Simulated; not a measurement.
Entries from a set of simulations; values are calculated unless marked as measured.

```cif
data_cr17au12
_symmetry_space_group_name_H-M 'P 1'
_symmetry_Int_Tables_number 1
_cell_length_a 2.8838
_cell_length_b 2.8838
_cell_length_c 63.0038
_cell_angle_alpha 90.000
_cell_angle_beta 90.000
_cell_angle_gamma 90.000
_cell_volume 523.94
loop_
_atom_site_label
_atom_site_type_symbol
_atom_site_fract_x
_atom_site_fract_y
_atom_site_fract_z
_atom_site_occupancy
Au1 Au 0.00000 0.00000 0.11110 1
Au2 Au 0.50000 0.50000 0.14347 1
Au3 Au 0.00000 0.00000 0.17583 1
Au4 Au 0.50000 0.50000 0.20820 1
Au5 Au 0.00000 0.00000 0.24056 1
Au6 Au 0.50000 0.50000 0.27293 1
Au7 Au 0.00000 0.00000 0.30529 1
Au8 Au 0.50000 0.50000 0.33766 1
Au9 Au 0.00000 0.00000 0.37003 1
Au10 Au 0.50000 0.50000 0.40239 1
Au11 Au 0.00000 0.00000 0.43476 1
Au12 Au 0.50000 0.50000 0.46712 1
Cr13 Cr 0.50000 0.50000 0.52267 1
Cr14 Cr 0.00000 0.00000 0.54556 1
Cr15 Cr 0.50000 0.50000 0.56845 1
Cr16 Cr 0.00000 0.00000 0.59134 1
Cr17 Cr 0.50000 0.50000 0.61423 1
Cr18 Cr 0.00000 0.00000 0.63712 1
Cr19 Cr 0.50000 0.50000 0.66001 1
Cr20 Cr 0.00000 0.00000 0.68290 1
Cr21 Cr 0.50000 0.50000 0.70578 1
Cr22 Cr 0.00000 0.00000 0.72867 1
Cr23 Cr 0.50000 0.50000 0.75156 1
Cr24 Cr 0.00000 0.00000 0.77445 1
Cr25 Cr 0.50000 0.50000 0.79734 1
Cr26 Cr 0.00000 0.00000 0.82023 1
Cr27 Cr 0.50000 0.50000 0.84312 1
Cr28 Cr 0.00000 0.00000 0.86601 1
Cr29 Cr 0.50000 0.50000 0.88890 1
_calc_subject 'Au(100) / 3.5 Å vacuum / Cr(100) under bias'
_calc_method 'plane-wave DFT, PBE, PAW files; density and current solved under bias between two reservoirs (Landauer), atoms on ideal sites; PAW set soft_1 (and 1 further level or step)'
_calc_program 'unnamed code'
_calc_settings_of_one_run 'cutoff 420 eV, 7×7×1 k-mesh, Fermi-Dirac occupations, smearing width 0.1 eV, left face Au(100), right face Cr(100), gap 3.5 A, plane to plane, PAW set soft 1'
_calc_cost '2 runs, 28 min in all on 4 threads of Arm Neoverse V2, shared host (the runs of this entry)'
_calc_notes 'This run has no spin polarisation, although Cr can carry a moment. The program’s warnings: xc potential rough in thin density. Spin-orbit coupling is left out, which matters for Au. The runs have no spin polarisation, although Cr can order magnetically, which would change the channels.'
_calc_conductance_at_0_v '1.5e14 S/m²'
_calc_current_density_at_minus_0p6_v '-1.00e14 A/m²'
_calc_current_density_at_minus_0p3_v '-4.84e13 A/m²'
_calc_current_density_at_0p3_v '4.99e13 A/m²'
_calc_current_density_at_0p6_v '1.09e14 A/m²'
_calc_voltage_drop_at_0p6_v '0.461 V'
```

[Logs are printed without paths, hosts, clocks, repeated set-up lines and the standing remarks that a program may print on its own settings, such as how far it seeks lower states.]

[Hosts, paths, dates, database ids (printed as entryN), source tags and the programs' standing remarks are cut or masked in the printed files.]
